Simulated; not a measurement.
Records of electronic-structure calculations.

```
! title: A hypothetical structure for SrVPbI
! method: DFT, PBE, plane-wave PAW, files of the set soft_1, scalar-relativistic, ferromagnetic start, cell and ions relaxed at zero pressure; PAW set soft_1 (and 1 further level or step)
! program: unnamed code
! settings of one run: cutoff 420 eV, 5×5×3 k-mesh, Fermi-Dirac occupations, smearing width 0.05 eV, collinear spin, PAW set soft 1, starting moments 0 0 0 0 0 0 2 2 μB
! cost: 2 runs, 83 s in all on 4 threads of AMD EPYC 9R45, shared host (the runs of this entry)
! notes: The run is spin-polarised, with a total moment of 4.88 μB a cell (absolute 5.82). Bands cross the Fermi level, so it is a metal or semimetal at this level. Spin-orbit coupling is left out, which can matter for elements this heavy.
! space group, relaxed: P4/nmm
! conventional cell: a = 5.539, b = 5.539, c = 9.377 Å; α = 90.0°, β = 90.0°, γ = 90.0°
! volume per atom: 35.97 Å³ (guess 38.03)
! total moment: 4.88 μB in the cell of 8 atoms
CELL_PARAMETERS angstrom
5.53924 0.00000 0.00000
0.00000 5.53924 0.00000
0.00000 0.00000 9.37744
ATOMIC_POSITIONS crystal
Pb 0.00000 0.00000 0.50000
Pb 0.50000 0.50000 0.50000
I 0.00000 0.00000 0.00000
I 0.50000 0.50000 0.00000
Sr 0.50000 0.00000 0.20410
Sr 0.00000 0.50000 0.79590
V 0.50000 0.00000 0.53474
V 0.00000 0.50000 0.46526
```

[Logs are printed without paths, hosts, clocks, repeated set-up lines and the standing remarks that a program may print on its own settings, such as how far it seeks lower states.]

[Hosts, paths, dates, database ids (printed as entryN), source tags and the programs' standing remarks are cut or masked in the printed files.]
